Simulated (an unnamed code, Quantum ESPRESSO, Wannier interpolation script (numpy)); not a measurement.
**free-standing triangular Mo monolayer, spacing 3.288 A: anisotropy of the anomalous Hall effect**

The moments of free-standing triangular Mo monolayer, spacing 3.288 A are set along different axes. Does the Hall vector follow them, and does its size change?

Calculated with the unnamed code; PBE, plane waves, spinors with spin–orbit coupling; Wannier interpolation.

## Step 1: Set-up

The cell holds 1 atom: 1 Mo. Cell: a = 3.288 Å, b = 3.288 Å, c = 14.000 Å, α = 90.0°, β = 90.0°, γ = 120.0°. model lattice. Vacuum lies along c.

 

## Step 2: The state with spin–orbit coupling, the unnamed code

Without spin–orbit coupling the anomalous Hall conductivity of a collinear magnet vanishes, so the run uses two-component states. It also sets the energy scale for the windows of the Wannier step. With the coupling on, the direction of the moments lowers the symmetry and decides which components may be finite. A path through the zone is solved too, as a test for the model.

Starting order: parallel moments, majority spin along (0.00, 0.00, 1.00).

File input.yaml:

```yaml
crystal:
  lattice:
    - [3.288, 0.0, 0.0]
    - [-1.644, 2.847492, 0.0]
    - [0.0, 0.0, 14.0]
  atoms:
    - { symbol: Mo, position: [0.0, 0.0, 0.5], spin: 1.0, spin_axis: [0.0, 0.0, 1.0] }
kpoints:
  mp_grid: { grid: [7, 7, 1] }
  band_path:
    path:
      - [0.0, 0.0, 0.0]
      - [0.4999999689, 4.15e-08, 0.0]
      - [0.3333333126, 0.3333333955, 0.0]
      - [0.0, 0.0, 0.0]
    npoints: 15
scf:
  occupations: { method: fermi_dirac, width: 0.05 }
  n_extra_bands: 14
  max_iter: 120
hamiltonian:
  xc: pbe
  pseudopotentials: { kind: nc_fr }
magnetization:
  noncollinear: true
  spin_orbit: true
basis:
  ecutwfc: 870.0
output:
  write_bands: true
  eigenvalues: true
checkpoint:
  write: ck
```

Command:

```sh
dft run input.yaml --threads 2 --pin off --max-ram 6144MiB --backend cpu --events-out ev --progress --plain --runs-dir out
```

Numbers of over 12 decimals in the logs are rounded to 6 here.

The log of the run:

```text
Warning: basis.ecutwfc = 870 eV is below the records' recommended 1088.45545 eV, and the density's cutoff is lower with it unless basis.ecutrho_ratio is high enough to keep the records' density cutoff: compare with a run at a higher cutoff
scf.n_extra_bands = 14 over 14 filled bands (N_el = 14.0): the run solves 28 bands
Engine: dft, aarch64-unknown-linux-gnu
Pseudopotentials: kind: nc_fr
[...]
k-point 0: bands = [... 10 lower, -2.5282, -2.0975, -1.9225, -0.9838, -0.8913, -0.5322, -0.1120, -0.0445, ... 10 higher]
  k-point 1: bands = [... 10 lower, -2.3843, -2.2491, -1.7997, -1.6599, -1.0141, -0.3400, 0.1539, 0.3194, ... 10 higher]
  k-point 2: bands = [... 10 lower, -2.3767, -2.2414, -1.9731, -1.1811, -0.7978, -0.5186, -0.1141, 0.6619, ... 10 higher]
  k-point 7: bands = [... 10 lower, -2.2132, -2.0858, -1.5598, -0.9999, -0.5626, -0.0842, 0.6128, 1.2575, ... 10 higher]
[key lines of the parts left out:]
SCF converged after 26 iterations
Magnetization: |M| = 4.0390 μB,  M = (+0.0000, -0.0000, +4.0390) μB
Free energy (F): -1907.746655 eV
Fermi energy:    -0.944697 eV
```

It took 49 s on 2 threads of Arm Neoverse V2, shared host; peak memory 0.8 GiB.

This step gave:

```yaml
fermi_energy: -0.9447 eV
magnetization: 4.039 μB
```

The run ends ferromagnetic, in the typed pattern.

The cutoff lies under the one recommended for these potentials, to save time; total energies need not be converged at it.

## Step 3: Wannier functions

The dense sums are done on a tight-binding model made from this coarse mesh. The frozen window covers the Fermi energy, where the model has to be best; the outer window reaches high to give the trial orbitals states to project on.

Trial orbitals: Mo 5s, Mo 5p and Mo 4d (18 spinor functions). The windows are counted from the Fermi energy of the run before: outer to 38.0 eV above it, frozen to 3.0 eV.

input.yaml, the sections that differ from step 2:

```yaml
kpoints:
  mp_grid: { grid: [7, 7, 1] }
checkpoint:
  read: ck
  post_process_only: true
output:
  wannier:
    kmesh: [5, 5, 1]
    projections:
      - { species: Mo, l: s, shell: 5 }
      - { species: Mo, l: p, shell: 5 }
      - { species: Mo, l: d, shell: 4 }
    seedname: w
    disentanglement: { window: [-5.49, 37.06], frozen_window: [-5.49, 2.06] }
# crystal, scf, hamiltonian, magnetization, basis: as in step 2
```

The log of the run:

```text
[...]
Mo: the file doesn't list 5p, so it is added from the neutral free atom
[...]
Crystal: 1 atoms, lattice volume = 131.076 Å³
Basis set: ecut = 870 eV, 7609 PW (Γ)
Bands: 28, of which v1, the nominal top of the filled ones, is band 14 counted from 1 (13 counted from 0)
Symmetry: 12 space group operations + 12 with time reversal
[...]
k-points: 8 of 49 (time reversal used)
[...]
--- Band table (eV; the first three rows and the last of 8) ---
  k-point 0: bands = [... 10 lower, -2.5282, -2.0975, -1.9225, -0.9838, -0.8913, -0.5322, -0.1120, -0.0445, ... 10 higher]
  k-point 1: bands = [... 10 lower, -2.3843, -2.2491, -1.7997, -1.6599, -1.0141, -0.3400, 0.1539, 0.3194, ... 10 higher]
  k-point 2: bands = [... 10 lower, -2.3767, -2.2414, -1.9731, -1.1811, -0.7978, -0.5186, -0.1141, 0.6619, ... 10 higher]
  k-point 7: bands = [... 10 lower, -2.2132, -2.0858, -1.5598, -0.9999, -0.5626, -0.0842, 0.6128, 1.2575, ... 10 higher]
[key lines of the parts left out:]
Magnetization: |M| = 4.0390 μB,  M = (+0.0000, -0.0000, +4.0390) μB
Free energy (F): -1907.746655 eV
Fermi energy:    -0.944697 eV
```

Wall time 4.2 min (2 threads); peak memory 2.2 GiB.

The run warns that some states missed the solver's threshold; the test on the path below shows whether that reached the model.

The run wrote the overlaps, projections and energies for the next step.

## Step 4: Berry-phase sums

Now the model is summed over the zone. Several meshes show the convergence; the finer ones use the symmetry of the state to skip equivalent points.

A script picks the subspace from the projections, lowers the spread by a short descent, and takes spin and orbital operators from the orthonormalised projections. Pairs of states closer than 0.02 eV are damped in the spin and orbital sums (the key broadening serves the optics alone). Meshes are rounded to multiples of the Wannier mesh, and the results are averaged over the point group, which imposes its zeros and equalities. The tops of the windows are set anew from the energies on the Wannier mesh. The key l_leaves_out drops the listed p shells from the orbital operator. The cell holds 14.0 Å along the normal, vacuum included. Logs give S/cm of that cell; tables and results give the sheet's conductance, and components with a current or field along the normal have no meaning. The axis is that of the majority spin, which the programs print as a positive magnetization.

File berry.in:

```
seed = w
model = projections
fermi_energy = -0.94470
temperature = 200
threads = 2
electrons = 6
moments = -0.000 -0.000 2.449
meshes = 55 55 1  125 125 1  185 185 1
reduce_mesh = true
outer_window = -5.49 36.72
frozen_window = -5.49 2.06
subspace_iterations = 15
spread_steps = 150
start = atomic
l_leaves_out = 2  # p shells of the metals
broadening = 0.2
plane = -0.5 -0.5 -0.0  1 0 0  0 1 0
plane_points = 61
node_window = 0.2
node_mesh = 14
tight_binding_limit = true
bands_file = bands.tsv
path = 0 0 0  0.49999997 4.15e-08 0  0.33333331 0.3333334 0  0 0 0
check_window = 1.5
```

Command:

```sh
python berry.py berry.in
```

The log of the run:

```text
Wannier interpolation of Berry-phase quantities

 bands 161, functions 18, k-points 25 (5 5 1), neighbours 8
 states in the outer window: 136 to 152; frozen: 10 to 14
 subspace: Omega_I = 19.0462 A^2 after 15 iterations; least singular value of the projections 9.22e-02; spread descent 150 steps; share on the trial orbitals 0.9421
 total spread 24.7850 A^2
   n      centre (A)                     spread (A^2)
   1    0.0291   -0.0219    6.0068     1.8083
   2    0.0052    0.3072    7.9054     1.5529
   3    0.0105    0.0154    8.0851     1.8552
   4    0.0131    0.3447    6.0553     1.5436
   5   -0.6902   -0.0442    6.8353     1.3115
   6   -0.7146    0.0488    7.1523     1.3207
[...]
sums are averaged over 24 operations of the point group (12 with time reversal)
 Fermi level of the model for 6 electrons at 200 K: -1.0250 eV (-80 meV from the typed one)

 bands on the path within 1.5 eV of the Fermi level: miss against the run's own, r.m.s. 23.6 meV, largest 138 meV (643 levels)
 model ready after 5 s

 anomalous Hall conductivity at the Fermi level (S/cm)
   mesh            T = 0: yz          zx          xy    |  T: yz          zx          xy       seconds   points summed
   55   55    1          0.0         0.0      -317.9  |         0.0         0.0      -354.7       0.8      3025
  125  125    1          0.0         0.0      -288.5  |         0.0         0.0      -329.3       0.4      1625
  185  185    1          0.0         0.0      -296.7  |         0.0         0.0      -333.5       0.8      3325
 mesh 55 55 1: spin Hall z:xy x:yz y:zx      23.7       3.9      -4.2; orbital     833.3    -136.2      50.7; Nernst   0.000   0.000  -1.923
 mesh 125 125 1: spin Hall z:xy x:yz y:zx      28.2       3.9      -3.1; orbital     809.8    -136.1      46.7; Nernst   0.000   0.000  -0.748
 mesh 185 185 1: spin Hall z:xy x:yz y:zx      28.1       3.9      -3.1; orbital     814.4    -136.1      47.9; Nernst   0.000   0.000  -0.946
 without the off-diagonal position elements, mesh 125 125 1, at T:         0.0         0.0      -327.6
 largest part removed by the averaging on the shifted mesh 55 55 1 (noise of model and mesh): ahc 0, shc 1, ohc 16

 at the Fermi level, T = 200 K: states below 6.000, density of states 1.791 /eV a cell
 anomalous Nernst conductivity yz zx xy (A/(m K)):     0.000     0.000    -0.946
 plasma energies xx yy zz (eV):    2.870    2.870    0.000
 spin moment of the model (muB):    0.000    0.000    4.005
 orbital moment about the atoms (muB):   0.0000   0.0000  -0.0464
 spin Hall conductivity ((hbar/e) S/cm); rows current, columns field
   x         0.0        0.0        0.0
             0.0        0.0        3.9
             0.0        3.1        0.0
   y         0.0        0.0       -3.9
             0.0        0.0        0.0
            -3.1        0.0        0.0
   z         0.0       28.1        0.0
           -28.1        0.0        0.0
             0.0        0.0        0.0
 orbital (atom-centred) Hall conductivity ((hbar/e) S/cm); rows current, columns field
   x         0.0        0.0        0.0
             0.0        0.0     -136.1
             0.0      -47.9        0.0
   y         0.0        0.0      136.1
             0.0        0.0        0.0
            47.9        0.0        0.0
   z         0.0      814.4        0.0
          -814.4        0.0        0.0
             0.0        0.0        0.0
[...]
curvature map on 61 x 61 points: largest |Omega| x y z (A^2)        0.1        0.1      551.3

 touching points of neighbouring bands within 0.2 eV: 0 found (0 s; the search isn't exhaustive)
    k (fractional)              lower band  E-EF (eV)  Chern number

 done after 8 s
```

Wall time 8.6 s (2 threads); peak memory 0.43 GiB; 11 s of CPU time.

Counting electrons on the dense mesh moves the Fermi energy by -80 meV from the typed one; the mesh and smearing of the self-consistent run and the miss of the model all enter. All sums of the script use the moved value.

The model follows the run's bands within 1.5 eV of the Fermi energy to 24 meV r.m.s. and 138 meV at worst, inside the 50 and 400 meV that were set as limits.

On the meshes from coarse to fine the Hall conductance at 200 K reads -1.282, -1.190 and -1.205 e²/h. The last step changes it by about 1 %, so at the Fermi energy the sum has settled for this model.

On the meshes from coarse to fine the spin Hall component z:xy at 200 K reads 0.086, 0.102 and 0.102 (hbar/e) e²/h. The value is small.

T = 200 K, mesh [185, 185, 1]. Anomalous Hall conductivity, xy against shift of the Fermi energy, zero at the neutral filling:

```
shift of the Fermi energy (eV)  anomalous Hall conductivity, xy (e²/h)
                         -1.50                                   0.313
                         -1.40                                   0.254
                         -1.30                                   0.996
                         -1.20                                   0.338
                         -1.10                                   0.657
                         -1.00                                   0.869
                         -0.90                                   0.814
                         -0.80                                   0.396
                         -0.65                                   0.624
                         -0.55                                   -1.35
                         -0.45                                  -0.726
                         -0.35                                  -0.231
                         -0.25                                  -0.343
                         -0.15                                  -0.628
                         -0.05                                   -1.78
                          0.00                                   -1.21
                          0.05                                  -0.959
                          0.15                                    -0.1
                          0.25                                   0.199
                          0.35                                   0.426
                          0.45                                   -0.36
                          0.55                                   -1.12
                          0.65                                  -0.425
                          0.80                                   -2.03
                          0.90                                   -1.94
                          1.00                                   -1.32
                          1.10                                  -0.859
                          1.20                                   -1.43
                          1.30                                   -2.85
                          1.40                                   -1.35
                          1.50                                  -0.778
```

T = 200 K, mesh [185, 185, 1]. Spin Hall conductivity, z:xy against shift of the Fermi energy, zero at the neutral filling:

| shift of the Fermi energy (eV) | spin Hall conductivity, z:xy ((hbar/e) e²/h) |
| --- | --- |
| -1.50 | -0.222 |
| -1.40 | -0.184 |
| -1.30 | -0.365 |
| -1.20 | -0.167 |
| -1.10 | -0.329 |
| -1.00 | -0.447 |
| -0.90 | -0.412 |
| -0.80 | -0.253 |
| -0.65 | -0.249 |
| -0.55 | -0.231 |
| -0.45 | -0.28 |
| -0.35 | -0.022 |
| -0.25 | 0.016 |
| -0.15 | -0.033 |
| -0.05 | -0.287 |
| 0.00 | 0.102 |
| 0.05 | 0.246 |
| 0.15 | 0.02 |
| 0.25 | 0.117 |
| 0.35 | 0.272 |
| 0.45 | 0.27 |
| 0.55 | 0.447 |
| 0.65 | 0.035 |
| 0.80 | 0.161 |
| 0.90 | -0.139 |
| 1.00 | -0.399 |
| 1.10 | -0.439 |
| 1.20 | -0.148 |
| 1.30 | 0.254 |
| 1.40 | 0.195 |
| 1.50 | 0.133 |

## Step 5: SCF on spinors, the unnamed code

The moments are set along another axis, and the chain is run anew.

Starting order: parallel moments, majority spin along (1.00, 0.00, 0.00).

input.yaml, the sections that differ from step 3:

```yaml
crystal:
  lattice:
    - [3.288, 0.0, 0.0]
    - [-1.644, 2.847492, 0.0]
    - [0.0, 0.0, 14.0]
  atoms:
    - { symbol: Mo, position: [0.0, 0.0, 0.5], spin: 1.0, spin_axis: [1.0, 0.0, 0.0] }
kpoints:
  mp_grid: { grid: [7, 7, 1] }
  band_path:
    path:
      - [0.0, 0.0, 0.0]
      - [0.4999999689, 4.15e-08, 0.0]
      - [0.3333333126, 0.3333333955, 0.0]
      - [0.0, 0.0, 0.0]
    npoints: 15
output:
  write_bands: true
  eigenvalues: true
checkpoint:
  write: ck
# scf, hamiltonian, magnetization, basis: as in step 3
```

Command:

```sh
dft run input.yaml --threads 2 --pin off --max-ram 6144MiB --backend cpu --events-out ev --progress --plain --runs-dir out
```

The log of the run:

```text
[...]
Crystal: 1 atoms, lattice volume = 131.076 Å³
Basis set: ecut = 870 eV, 7609 PW (Γ)
Bands: 28, of which v1, the nominal top of the filled ones, is band 14 counted from 1 (13 counted from 0)
Symmetry: 4 space group operations + 4 with time reversal
[...]
k-points: 16 of 49
Projection manifold: j_resolved (fully-relativistic pseudo-atomic orbitals)
[...]
k-point 0: bands = [... 10 lower, -2.5350, -2.0141, -2.0127, -0.9318, -0.9260, -0.5344, -0.0522, -0.0295, ... 10 higher]
  k-point 1: bands = [... 10 lower, -2.3914, -2.2423, -1.7880, -1.6804, -1.0095, -0.3199, 0.1494, 0.3141, ... 10 higher]
  k-point 2: bands = [... 10 lower, -2.3720, -2.2383, -1.9678, -1.1891, -0.8139, -0.4902, -0.1202, 0.6636, ... 10 higher]
  k-point 15: bands = [... 10 lower, -2.1220, -1.7807, -1.7198, -1.4899, -0.5061, -0.2668, 0.4280, 0.9665, ... 10 higher]
[key lines of the parts left out:]
SCF converged after 25 iterations
Magnetization: |M| = 4.0418 μB,  M = (+4.0418, -0.0000, -0.0000) μB
Free energy (F): -1907.746201 eV
Fermi energy:    -0.951171 eV
```

It took 63 s on 2 threads; peak memory 0.84 GiB.

Numbers from this step:

| Property | Result |
| --- | --- |
| Fermi energy | -0.9512 eV |
| magnetization | 4.042 μB |

The run ends ferromagnetic, in the typed pattern.

[end of part 1 of 2]

[Logs and program files are shortened in this print: banners, set-up blocks, solver, clock and traceback lines can be left out without a mark of their own.]

[Logs are printed without paths, hosts, clocks, repeated set-up lines and the standing remarks that a program may print on its own settings, such as how far it seeks lower states.]

[Hosts, paths, dates, database ids (printed as entryN), source tags and the programs' standing remarks are cut or masked in the printed files.]

[Where a cell is said to come from a database of computed structures, the database is the Materials Project.]

[Lattice constants of own cells that a recipe calls measured were typed without a cited source.]

[This study's Quantum ESPRESSO runs used version 7.5.]
